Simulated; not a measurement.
Computed results, one entry a study.

Current across vacuum gaps: Fe(110) / 4.0 Å vacuum / Fe(110) and others. The cell holds 24 atoms: 24 Fe. Its edges and angles: a = 2.482 Å, b = 2.482 Å, c = 62.592 Å, α = 90.0°, β = 90.0°, γ = 109.5°. It derives from Fe. Regions: left lead, 12 atoms (12 Fe); right lead, 12 atoms (12 Fe). Vacuum lies along c. The calculation used plane-wave DFT, PBE, PAW files, collinear spin; density and current solved under bias between two reservoirs (Landauer), atoms on ideal sites (and 2 further levels or steps), with cutoff 420 eV, 8×8×1 k-mesh, Fermi-Dirac occupations, smearing width 0.1 eV, left face Fe(110), right face Fe(110), gap 4 A, plane to plane, starting moments on Fe, summing to 72 μB in one of its runs. The I/V at 0.4 V, gap 4 Å is 0.1461 G0 per cell and the I/V at 0.4 V, gap 5.5 Å is 0.03016 G0 per cell. The decay constant β between the two widest gaps is 1.05 Å⁻¹ and the apparent barrier ħ²β²/8m from the widest gaps is 1.05 eV. It took 2 runs, 40 min in all on 8 threads of Arm Neoverse V2, shared host (the runs of this entry). Between the two widest gaps the current (at 0.4 V) falls by a factor of 2.9 per ångström (β = 1.1 Å⁻¹), an apparent barrier of 1.1 eV. The gaps are counted from plane to plane of nuclei. The run is spin-polarised, with a total moment of 56.25 μB a cell (absolute 59.19). The program's warnings: xc potential rough in thin density. That is far under a work function; overlap of the surface potentials can't be assumed to explain it, and resonant states of the two faces may carry the current. One magnetic start was tried, and the two spins conduct in parallel without mixing.

[Hosts, paths, dates, database ids (printed as entryN), source tags and the programs' standing remarks are cut or masked in the printed files.]
